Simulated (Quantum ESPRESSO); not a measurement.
# Energy and gap at +3 % biaxial strain: honeycomb AlP, 1 layer

How the rows were computed: Quantum ESPRESSO 7.5 driven by ASE, PBE, GBRV ultrasoft, ESM (bc1); atomic heights clamped; cell area 13.447 Å² at zero strain.

```
strain (%)  energy (meV a cell)  gap on the mesh (eV)
        −3                86.14                 2.557
      −1.5                19.59                 2.436
         0                 0.00                 2.290
      +1.5                21.26                 1.952
```

To predict: What are energy and gap at +3 %, and how stiff is the sheet?

**Worked estimate.** About zero, E'' = (19.59 + 21.26 − 2 × 0.00)/1.5² = 18.16 meV per %² and E' = (21.26 − 19.59)/3 = 0.56 meV per %. With E = A K ε², where K = (C11 + C22)/2 + C12 (C11 + C12 for a hexagonal sheet), K = 18.16 × 10/(2 × 13.447) × 16.02 = 108 N/m. The parabola gives E(+3 %) = 0.00 + 3 × (0.56) + 4.5 × 18.16 = 83.4 meV. Continuing the last slope, the gap is 2 × 1.952 − 2.290 = 1.614 eV.

**The withheld run.** E = 77.8 meV and the gap 1.615 eV. The parabola misses by +5.5 meV, too high, since bonds soften under tension. The gap's line misses by −0.001 eV.

**Limits.** Clamped heights stiffen sheets with several planes. Semilocal gap, no spin-orbit coupling.

Measured cost: 1.8 min on 2 MPI ranks of Arm Neoverse V1, shared host (Quantum ESPRESSO, whole script of 5 runs, PBE, AlP, k-mesh 12×12×1, cutoff 40 Ry).

[Logs are printed without paths, hosts, clocks, repeated set-up lines and the standing remarks that a program may print on its own settings, such as how far it seeks lower states.]
